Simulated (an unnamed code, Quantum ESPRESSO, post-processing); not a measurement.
# Sr(111), 4 layers, one monolayer of Na on fcc sites: capacitance across a vacuum gap, part 3 of 5

How does the Fermi level of Sr(111), 4 layers, one monolayer of Na on fcc sites move as charge is added against a counter-electrode?

Quantum ESPRESSO 7.5; plane-wave DFT, PBE, GBRV ultrasoft pseudopotentials; geometry by the unnamed code with PAW datasets.

So far. Step 3 (SCF with pw.x: charge -0.048 e): Gauss's law asks for a slope of 180.95 q/A = -0.543 eV/Å in the gap; the run gives -0.521. Step 4 (Self-consistent run: charge -0.024 e): The electrode's potential over the Fermi level goes from 1.240 to 1.881 eV, the far face's from 2.740 to 2.717 eV.

## Step 5: Ground state

The input, q2.in:

```
&control
  prefix = 'q2'
  outdir = './out'
  pseudo_dir = './pseudo'
  calculation = 'scf'
  tprnfor = .true.
/
&system
  ibrav = 0
  nat = 5
  ntyp = 2
  ecutwfc = 40
  ecutrho = 200
  occupations = 'smearing'
  smearing = 'mv'
  degauss = 0.02
  assume_isolated = 'esm'
  esm_bc = 'bc3'
  tot_charge = 0.0
/
&electrons
  conv_thr = 1e-08
  mixing_beta = 0.4
  electron_maxstep = 120
  mixing_mode = 'local-TF'
  startingpot = 'file'
/
ATOMIC_SPECIES
  Sr  87.6200  sr_pbe_v1.uspp.F.UPF
  Na  22.9898  na_pbe_v1.5.uspp.F.UPF
CELL_PARAMETERS angstrom
  4.29920922958954 0.00000000000000 0.00000000000000
  2.14960461479477 3.72322440900906 0.00000000000000
  0.00000000000000 0.00000000000000 28.53086891000000
ATOMIC_POSITIONS crystal
  Sr  -0.000000000000 -0.000000000000 -0.144166974929
  Sr  0.333333333333 0.333333333333 -0.021132178929
  Sr  0.666666666667 0.666666666667 0.100388483519
  Sr  -0.000000000000 -0.000000000000 0.222765446963
  Na  0.333333333333 0.333333333333 0.332692603678
K_POINTS automatic
  6 6 1 0 0 0
```

Command:

```console
cp -r out/q1.save out/q2.save
OMP_NUM_THREADS=1 mpirun -n 4 pw.x -nk 2 -in q2.in > q2.out
```

Output:

```text
[banner, memory and clock lines left out]
Program PWSCF v.7.5 starts
[...]
Message from routine setup:
[...]
number of electrons       =        49.00
     number of Kohn-Sham states=           30
     kinetic-energy cutoff     =      40.0000  Ry
     charge density cutoff     =     200.0000  Ry
[...]
number of k points=     7  Marzari-Vanderbilt smearing, width (Ry)=  0.0200
[...]
Dense  grid:   147435 G-vectors     FFT dimensions: (  40,  40, 243)
[...]
The initial density is read from file :
[...]
negative rho (up, down):  2.647E-01 0.000E+00
     Starting wfcs are   57 randomized atomic wfcs
[...]
negative rho (up, down):  2.661E-01 0.000E+00
[...]
estimated scf accuracy    <       4.23607087 Ry
[...]
negative rho (up, down):  2.656E-01 0.000E+00
[...]
estimated scf accuracy    <       0.44944340 Ry
[...]
negative rho (up, down):  2.653E-01 0.000E+00
[...]
estimated scf accuracy    <       0.12982644 Ry
[...]
negative rho (up, down):  2.651E-01 0.000E+00
[...]
estimated scf accuracy    <       0.16223781 Ry
[...]
negative rho (up, down):  2.649E-01 0.000E+00
[...]
estimated scf accuracy    <       0.07260479 Ry
[...]
negative rho (up, down):  2.650E-01 0.000E+00
[...]
estimated scf accuracy    <       0.09756194 Ry
[...]
negative rho (up, down):  2.651E-01 0.000E+00
[...]
estimated scf accuracy    <       0.01117338 Ry
[...]
negative rho (up, down):  2.651E-01 0.000E+00
[...]
estimated scf accuracy    <       0.01919422 Ry
[...]
negative rho (up, down):  2.651E-01 0.000E+00
[...]
estimated scf accuracy    <       0.01344421 Ry
[...]
negative rho (up, down):  2.651E-01 0.000E+00
[...]
estimated scf accuracy    <       0.01196230 Ry
[...]
negative rho (up, down):  2.650E-01 0.000E+00
[...]
estimated scf accuracy    <       0.01143114 Ry
[...]
negative rho (up, down):  2.649E-01 0.000E+00
[...]
estimated scf accuracy    <       0.00364950 Ry
[...]
negative rho (up, down):  2.650E-01 0.000E+00
[...]
estimated scf accuracy    <       0.02030473 Ry
[...]
negative rho (up, down):  2.649E-01 0.000E+00
[...]
estimated scf accuracy    <       0.04409715 Ry
[...]
negative rho (up, down):  2.649E-01 0.000E+00
[...]
estimated scf accuracy    <       0.02923287 Ry
[...]
negative rho (up, down):  2.649E-01 0.000E+00
[...]
estimated scf accuracy    <       0.04290296 Ry
[...]
negative rho (up, down):  2.649E-01 0.000E+00
[...]
estimated scf accuracy    <       0.00277088 Ry
[...]
negative rho (up, down):  2.648E-01 0.000E+00
[...]
estimated scf accuracy    <       0.00083766 Ry
[...]
negative rho (up, down):  2.648E-01 0.000E+00
[...]
estimated scf accuracy    <       0.00070327 Ry
[...]
negative rho (up, down):  2.648E-01 0.000E+00
[...]
estimated scf accuracy    <       0.00056835 Ry
[...]
negative rho (up, down):  2.648E-01 0.000E+00
[...]
estimated scf accuracy    <       0.00024695 Ry
[...]
negative rho (up, down):  2.648E-01 0.000E+00
[...]
estimated scf accuracy    <       0.00004754 Ry
[...]
negative rho (up, down):  2.648E-01 0.000E+00
[...]
estimated scf accuracy    <       0.00017464 Ry
[...]
negative rho (up, down):  2.648E-01 0.000E+00
[...]
estimated scf accuracy    <       0.00015597 Ry
[...]
negative rho (up, down):  2.648E-01 0.000E+00
[...]
estimated scf accuracy    <       0.00003035 Ry
[...]
negative rho (up, down):  2.648E-01 0.000E+00
[...]
estimated scf accuracy    <       0.00002517 Ry
[...]
negative rho (up, down):  2.648E-01 0.000E+00
[...]
estimated scf accuracy    <       0.00006170 Ry
[...]
negative rho (up, down):  2.648E-01 0.000E+00
[...]
estimated scf accuracy    <       0.00006252 Ry
[...]
negative rho (up, down):  2.648E-01 0.000E+00
[...]
estimated scf accuracy    <       0.00001849 Ry
[...]
negative rho (up, down):  2.648E-01 0.000E+00
[...]
estimated scf accuracy    <       0.00000514 Ry
[...]
negative rho (up, down):  2.648E-01 0.000E+00
[...]
estimated scf accuracy    <       0.00000673 Ry
[...]
negative rho (up, down):  2.648E-01 0.000E+00
[...]
estimated scf accuracy    <       0.00000088 Ry
[...]
negative rho (up, down):  2.648E-01 0.000E+00
[...]
estimated scf accuracy    <       0.00000022 Ry
[...]
negative rho (up, down):  2.648E-01 0.000E+00
[...]
estimated scf accuracy    <       0.00000012 Ry
[...]
negative rho (up, down):  2.648E-01 0.000E+00
[...]
estimated scf accuracy    <       0.00000006 Ry
[...]
negative rho (up, down):  2.648E-01 0.000E+00
[...]
estimated scf accuracy    <       0.00000015 Ry
[...]
negative rho (up, down):  2.648E-01 0.000E+00
[...]
the Fermi energy is    -2.5878 ev
!    total energy              =    -375.89961176 Ry
     estimated scf accuracy    <          9.1E-09 Ry
     smearing contrib. (-TS)   =      -0.00581674 Ry
     internal energy E=F+TS    =    -375.89379502 Ry
[...]
one-electron contribution =  -17807.02506011 Ry
     hartree contribution      =    8894.82866055 Ry
     xc contribution           =     -86.72593081 Ry
     ewald contribution        =    8623.02853534 Ry
     convergence has been achieved in  37 iterations
     negative rho (up, down):  2.648E-01 0.000E+00
[...]
Total force =     0.003803     Total SCF correction =     0.000389
[...]
```

Read from the output:

* Fermi energy: -2.588 eV
* slope of the potential below: -0.004275 eV/Å
* vacuum line at the lower end of the cell, over the Fermi level: 2.688 eV
* slope of the potential above: 0.008339 eV/Å
* vacuum line at the upper end of the cell, over the Fermi level: 2.590 eV

The run needed 37 iterations to bring the estimated error under 1e-08 Ry.

The electrode's potential over the Fermi level goes from 1.881 to 2.590 eV, the far face's from 2.717 to 2.688 eV.

## Step 6: Ground state: charge 0.024 e

q3.in is the input of step 5 with these lines changed:

```diff
@@ -1,3 +1,3 @@
 &control
-  prefix = 'q2'
+  prefix = 'q3'
   outdir = './out'
@@ -18,3 +18,3 @@
   esm_bc = 'bc3'
-  tot_charge = 0.0
+  tot_charge = 0.024
 /
```

Command:

```console
cp -r out/q2.save out/q3.save
OMP_NUM_THREADS=1 mpirun -n 4 pw.x -nk 2 -in q3.in > q3.out
```

Output:

```text
[banner, memory and clock lines left out]
Program PWSCF v.7.5 starts
[...]
Message from routine setup:
[...]
number of electrons       =        48.98
     number of Kohn-Sham states=           29
     kinetic-energy cutoff     =      40.0000  Ry
     charge density cutoff     =     200.0000  Ry
[...]
number of k points=     7  Marzari-Vanderbilt smearing, width (Ry)=  0.0200
[...]
Dense  grid:   147435 G-vectors     FFT dimensions: (  40,  40, 243)
[...]
The initial density is read from file :
[...]
negative rho (up, down):  2.647E-01 0.000E+00
     Starting wfcs are   57 randomized atomic wfcs
[...]
negative rho (up, down):  2.661E-01 0.000E+00
[...]
estimated scf accuracy    <       4.26835341 Ry
[...]
negative rho (up, down):  2.656E-01 0.000E+00
[...]
estimated scf accuracy    <       0.54662117 Ry
[...]
negative rho (up, down):  2.654E-01 0.000E+00
[...]
estimated scf accuracy    <       0.17850931 Ry
[...]
negative rho (up, down):  2.651E-01 0.000E+00
[...]
estimated scf accuracy    <       0.18774466 Ry
[...]
negative rho (up, down):  2.651E-01 0.000E+00
[...]
estimated scf accuracy    <       4.40101431 Ry
[...]
negative rho (up, down):  2.651E-01 0.000E+00
[...]
estimated scf accuracy    <       0.02785086 Ry
[...]
negative rho (up, down):  2.651E-01 0.000E+00
[...]
estimated scf accuracy    <       0.01997011 Ry
[...]
negative rho (up, down):  2.651E-01 0.000E+00
[...]
estimated scf accuracy    <       0.00940566 Ry
[...]
negative rho (up, down):  2.652E-01 0.000E+00
[...]
estimated scf accuracy    <       0.09206863 Ry
[...]
negative rho (up, down):  2.652E-01 0.000E+00
[...]
estimated scf accuracy    <       0.04576402 Ry
[...]
negative rho (up, down):  2.651E-01 0.000E+00
[...]
estimated scf accuracy    <       0.05259248 Ry
[...]
negative rho (up, down):  2.650E-01 0.000E+00
[...]
estimated scf accuracy    <       0.05373860 Ry
[...]
negative rho (up, down):  2.648E-01 0.000E+00
[...]
estimated scf accuracy    <       0.00000142 Ry
[...]
negative rho (up, down):  2.648E-01 0.000E+00
[...]
estimated scf accuracy    <       0.00000049 Ry
[...]
negative rho (up, down):  2.648E-01 0.000E+00
[...]
estimated scf accuracy    <       0.00000178 Ry
[...]
negative rho (up, down):  2.648E-01 0.000E+00
[...]
estimated scf accuracy    <       0.00000024 Ry
[...]
negative rho (up, down):  2.648E-01 0.000E+00
[...]
estimated scf accuracy    <       0.00000005 Ry
[...]
negative rho (up, down):  2.648E-01 0.000E+00
[...]
estimated scf accuracy    <       0.00000009 Ry
[...]
negative rho (up, down):  2.648E-01 0.000E+00
[...]
estimated scf accuracy    <       0.00000002 Ry
[...]
negative rho (up, down):  2.648E-01 0.000E+00
[...]
estimated scf accuracy    <       0.00000003 Ry
[...]
negative rho (up, down):  2.648E-01 0.000E+00
[...]
estimated scf accuracy    <       0.00000001 Ry
[...]
negative rho (up, down):  2.648E-01 0.000E+00
[...]
the Fermi energy is    -3.3549 ev
!    total energy              =    -375.88819419 Ry
     estimated scf accuracy    <          2.4E-09 Ry
     smearing contrib. (-TS)   =      -0.00586317 Ry
     internal energy E=F+TS    =    -375.88233102 Ry
[...]
one-electron contribution =  -17804.25646463 Ry
     hartree contribution      =    8892.06579459 Ry
     xc contribution           =     -86.72019632 Ry
     ewald contribution        =    8623.02853534 Ry
     convergence has been achieved in  49 iterations
     negative rho (up, down):  2.648E-01 0.000E+00
[...]
Total force =     0.003876     Total SCF correction =     0.000169
[...]
```

This step gave:

- Fermi energy: -3.355 eV
- vacuum line at the lower end of the cell, over the Fermi level: 2.686 eV
- slope of the potential above: 0.2761 eV/Å
- vacuum line at the upper end of the cell, over the Fermi level: 3.356 eV

The electrode's potential over the Fermi level goes from 2.590 to 3.356 eV, the far face's from 2.688 to 2.686 eV.

## Step 7: Self-consistent run: charge 0.048 e

q4.in is the input of step 6 with these lines changed:

```diff
@@ -1,3 +1,3 @@
 &control
-  prefix = 'q3'
+  prefix = 'q4'
   outdir = './out'
@@ -18,3 +18,3 @@
   esm_bc = 'bc3'
-  tot_charge = 0.024
+  tot_charge = 0.048
 /
```

Command:

```console
cp -r out/q3.save out/q4.save
OMP_NUM_THREADS=1 mpirun -n 4 pw.x -nk 2 -in q4.in > q4.out
```

Output:

```text
[banner, memory and clock lines left out]
Program PWSCF v.7.5 starts
[...]
Message from routine setup:
[...]
number of electrons       =        48.95
     number of Kohn-Sham states=           29
     kinetic-energy cutoff     =      40.0000  Ry
     charge density cutoff     =     200.0000  Ry
[...]
number of k points=     7  Marzari-Vanderbilt smearing, width (Ry)=  0.0200
[...]
Dense  grid:   147435 G-vectors     FFT dimensions: (  40,  40, 243)
[...]
The initial density is read from file :
[...]
negative rho (up, down):  2.647E-01 0.000E+00
     Starting wfcs are   57 randomized atomic wfcs
[...]
negative rho (up, down):  2.660E-01 0.000E+00
[...]
estimated scf accuracy    <       4.18220789 Ry
[...]
negative rho (up, down):  2.656E-01 0.000E+00
[...]
estimated scf accuracy    <       0.53688386 Ry
[...]
negative rho (up, down):  2.654E-01 0.000E+00
[...]
estimated scf accuracy    <       0.16454663 Ry
[...]
negative rho (up, down):  2.651E-01 0.000E+00
[...]
estimated scf accuracy    <       0.16768653 Ry
[...]
negative rho (up, down):  2.651E-01 0.000E+00
[...]
estimated scf accuracy    <       3.52869026 Ry
[...]
negative rho (up, down):  2.651E-01 0.000E+00
[...]
estimated scf accuracy    <       0.03217668 Ry
[...]
negative rho (up, down):  2.651E-01 0.000E+00
[...]
estimated scf accuracy    <       0.02352790 Ry
[...]
negative rho (up, down):  2.651E-01 0.000E+00
[...]
estimated scf accuracy    <       0.02163969 Ry
[...]
negative rho (up, down):  2.652E-01 0.000E+00
[...]
estimated scf accuracy    <       0.07315501 Ry
[...]
negative rho (up, down):  2.651E-01 0.000E+00
[...]
estimated scf accuracy    <       0.03862300 Ry
[...]
negative rho (up, down):  2.651E-01 0.000E+00
[...]
estimated scf accuracy    <       0.02844534 Ry
[...]
negative rho (up, down):  2.651E-01 0.000E+00
[...]
estimated scf accuracy    <       0.02899918 Ry
[...]
negative rho (up, down):  2.648E-01 0.000E+00
[...]
estimated scf accuracy    <       0.00000120 Ry
[...]
negative rho (up, down):  2.648E-01 0.000E+00
[...]
estimated scf accuracy    <       0.00000149 Ry
[...]
negative rho (up, down):  2.648E-01 0.000E+00
[...]
estimated scf accuracy    <       0.00000060 Ry
[...]
negative rho (up, down):  2.648E-01 0.000E+00
[...]
estimated scf accuracy    <       0.00000055 Ry
[...]
negative rho (up, down):  2.648E-01 0.000E+00
[...]
estimated scf accuracy    <       0.00000010 Ry
[...]
negative rho (up, down):  2.648E-01 0.000E+00
[...]
estimated scf accuracy    <       0.00000015 Ry
[...]
negative rho (up, down):  2.648E-01 0.000E+00
[...]
estimated scf accuracy    <       0.00000013 Ry
[...]
negative rho (up, down):  2.648E-01 0.000E+00
[...]
estimated scf accuracy    <       0.00000010 Ry
[...]
negative rho (up, down):  2.648E-01 0.000E+00
[...]
estimated scf accuracy    <       0.00000010 Ry
[...]
negative rho (up, down):  2.648E-01 0.000E+00
[...]
the Fermi energy is    -4.1737 ev
!    total energy              =    -375.87777077 Ry
     estimated scf accuracy    <          6.9E-09 Ry
     smearing contrib. (-TS)   =      -0.00590098 Ry
     internal energy E=F+TS    =    -375.87186978 Ry
[...]
one-electron contribution =  -17801.28947556 Ry
     hartree contribution      =    8889.10327354 Ry
     xc contribution           =     -86.71420311 Ry
     ewald contribution        =    8623.02853534 Ry
     convergence has been achieved in  47 iterations
     negative rho (up, down):  2.648E-01 0.000E+00
[...]
Total force =     0.004037     Total SCF correction =     0.000196
[...]
```

This step gave:

* Fermi energy: -4.174 eV
* vacuum line at the lower end of the cell, over the Fermi level: 2.676 eV
* slope of the potential above: 0.5450 eV/Å
* vacuum line at the upper end of the cell, over the Fermi level: 4.174 eV

The electrode's potential over the Fermi level goes from 3.356 to 4.174 eV, the far face's from 2.686 to 2.676 eV.

## Step 8: Self-consistent run: charge 0.096 e

q5.in is the input of step 7 with these lines changed:

```diff
@@ -1,3 +1,3 @@
 &control
-  prefix = 'q4'
+  prefix = 'q5'
   outdir = './out'
@@ -18,3 +18,3 @@
   esm_bc = 'bc3'
-  tot_charge = 0.048
+  tot_charge = 0.096
 /
```

Command:

```console
cp -r out/q4.save out/q5.save
OMP_NUM_THREADS=1 mpirun -n 4 pw.x -nk 2 -in q5.in > q5.out
```

Output:

```text
[banner, memory and clock lines left out]
Program PWSCF v.7.5 starts
[...]
Message from routine setup:
[...]
number of electrons       =        48.90
     number of Kohn-Sham states=           29
     kinetic-energy cutoff     =      40.0000  Ry
     charge density cutoff     =     200.0000  Ry
[...]
number of k points=     7  Marzari-Vanderbilt smearing, width (Ry)=  0.0200
[...]
Dense  grid:   147435 G-vectors     FFT dimensions: (  40,  40, 243)
[...]
The initial density is read from file :
[...]
negative rho (up, down):  2.646E-01 0.000E+00
     Starting wfcs are   57 randomized atomic wfcs
[...]
negative rho (up, down):  2.695E-01 0.000E+00
[...]
estimated scf accuracy    <      12.51253167 Ry
[...]
negative rho (up, down):  2.687E-01 0.000E+00
[...]
estimated scf accuracy    <       3.24231529 Ry
[...]
negative rho (up, down):  2.672E-01 0.000E+00
[...]
estimated scf accuracy    <       1.46093251 Ry
[...]
negative rho (up, down):  2.681E-01 0.000E+00
[...]
estimated scf accuracy    <       0.87573747 Ry
[...]
negative rho (up, down):  2.675E-01 0.000E+00
[...]
estimated scf accuracy    <      34.01713172 Ry
[...]
negative rho (up, down):  2.760E-01 0.000E+00
[...]
estimated scf accuracy    <       0.78110921 Ry
[...]
negative rho (up, down):  2.747E-01 0.000E+00
[...]
estimated scf accuracy    <       5.80812719 Ry
[...]
negative rho (up, down):  2.715E-01 0.000E+00
[...]
estimated scf accuracy    <       5.47594961 Ry
[...]
negative rho (up, down):  2.737E-01 0.000E+00
[...]
estimated scf accuracy    <       3.51254031 Ry
[...]
negative rho (up, down):  2.704E-01 0.000E+00
[...]
estimated scf accuracy    <       3.79145510 Ry
[...]
negative rho (up, down):  2.645E-01 0.000E+00
[...]
estimated scf accuracy    <       3.33834332 Ry
[...]
negative rho (up, down):  2.639E-01 0.000E+00
[...]
estimated scf accuracy    <       2.71751484 Ry
[...]
negative rho (up, down):  2.649E-01 0.000E+00
[...]
estimated scf accuracy    <       0.00000297 Ry
[...]
negative rho (up, down):  2.649E-01 0.000E+00
[...]
estimated scf accuracy    <       0.00000100 Ry
[...]
negative rho (up, down):  2.649E-01 0.000E+00
[...]
estimated scf accuracy    <       0.00000050 Ry
[...]
negative rho (up, down):  2.649E-01 0.000E+00
[...]
estimated scf accuracy    <       0.00000019 Ry
[...]
negative rho (up, down):  2.649E-01 0.000E+00
[...]
estimated scf accuracy    <       0.00000016 Ry
[...]
negative rho (up, down):  2.649E-01 0.000E+00
[...]
estimated scf accuracy    <       0.00000017 Ry
[...]
negative rho (up, down):  2.649E-01 0.000E+00
[...]
estimated scf accuracy    <       0.00000002 Ry
[...]
negative rho (up, down):  2.649E-01 0.000E+00
[...]
estimated scf accuracy    <       0.00000002 Ry
[...]
negative rho (up, down):  2.649E-01 0.000E+00
[...]
estimated scf accuracy    <       0.00000002 Ry
[...]
negative rho (up, down):  2.649E-01 0.000E+00
[...]
the Fermi energy is    -5.9416 ev
!    total energy              =    -375.85626435 Ry
     estimated scf accuracy    <          3.0E-09 Ry
     smearing contrib. (-TS)   =      -0.00593754 Ry
     internal energy E=F+TS    =    -375.85032681 Ry
[...]
one-electron contribution =  -17794.90993962 Ry
     hartree contribution      =    8882.73261716 Ry
     xc contribution           =     -86.70153968 Ry
     ewald contribution        =    8623.02853534 Ry
     convergence has been achieved in  67 iterations
     negative rho (up, down):  2.649E-01 0.000E+00
[...]
Total force =     0.004836     Total SCF correction =     0.000191
[...]
```

Read from the output:

- Fermi energy: -5.942 eV
- vacuum line at the lower end of the cell, over the Fermi level: 2.670 eV
- slope of the potential above: 1.085 eV/Å
- vacuum line at the upper end of the cell, over the Fermi level: 5.941 eV

The electrode's potential over the Fermi level goes from 4.174 to 5.941 eV, the far face's from 2.676 to 2.670 eV.

Gauss's law asks for a slope of 180.95 q/A = 1.085 eV/Å in the gap; the run gives 1.085.

Each curve counts from the Fermi level of its own run.

The potential energy (potential at -0.048 e) oscillates, so the rows of the table below give means over windows of 3.52 Å about each position, cut where the curve ends. Its maxima inside the range that stand out by 2 % of the span (Å: eV): -2.4: 1.63, 1.2: 1.59, 4.6: 1.63, 9.5: 19.3, 11.7: 2.26. Its minima: -4.1: -14.9, -0.6: -14.8, 2.8: -14.7, 6.3: -14.9, 10.3: 0.818.

The runs together. Table of potential energy by z; means over each step:

| z (Å) | potential at -0.048 e (eV) | potential at -0.024 e (eV) | potential at 0 e (eV) | potential at 0.024 e (eV) | potential at 0.048 e (eV) | potential at 0.096 e (eV) |
| --- | --- | --- | --- | --- | --- | --- |
| -12.45 | 2.73 | 2.71 | 2.68 | 2.68 | 2.67 | 2.67 |
| -8.93 | 2.68 | 2.67 | 2.65 | 2.66 | 2.65 | 2.65 |
| -5.41 | -3.02 | -3.01 | -3.03 | -3.02 | -3.02 | -3.02 |
| -1.89 | -4.03 | -4.03 | -4.04 | -4.03 | -4.04 | -4.04 |
| 1.63 | -4.13 | -4.13 | -4.13 | -4.13 | -4.13 | -4.13 |
| 5.15 | -4.09 | -4.08 | -4.08 | -4.08 | -4.08 | -4.08 |
| 8.67 | 4.74 | 4.73 | 4.73 | 4.73 | 4.72 | 4.71 |
| 12.19 | 1.92 | 2.09 | 2.31 | 2.57 | 2.87 | 3.58 |

## Step 9: Potential against charge, and the capacitance

This step gave:

| Item | Value |
| --- | --- |
| mean capacitance (straight-line fit) | 3.047 μF/cm² |
| effective gap ε₀/C | 2.906 Å |

Electrode's potential less the Fermi level against charge of the slab:

| charge of the slab (1e13 e/cm²) | electrode's potential less the Fermi level (eV) |
| --- | --- |
| -3.00 | 1.24 |
| -1.50 | 1.88 |
| 0.00 | 2.59 |
| 1.50 | 3.36 |
| 3.00 | 4.17 |
| 6.00 | 5.94 |

Table of differential capacitance by charge of the slab:

| charge of the slab (1e13 e/cm²) | differential capacitance (μF/cm²) |
| --- | --- |
| -2.25 | 3.75 |
| -0.75 | 3.39 |
| 0.75 | 3.14 |
| 2.25 | 2.94 |
| 4.50 | 2.72 |

(Part 3 of 5 ends here.)

[Logs are printed without paths, hosts, clocks, repeated set-up lines and the standing remarks that a program may print on its own settings, such as how far it seeks lower states.]

[Hosts, paths, dates, database ids (printed as entryN), source tags and the programs' standing remarks are cut or masked in the printed files.]

[Maps of the electrostatic potential energy from the unnamed code leave out the sawtooth potential of an applied field or a dipole correction, so their vacuum need not be flat; planar profiles and work functions include it.]
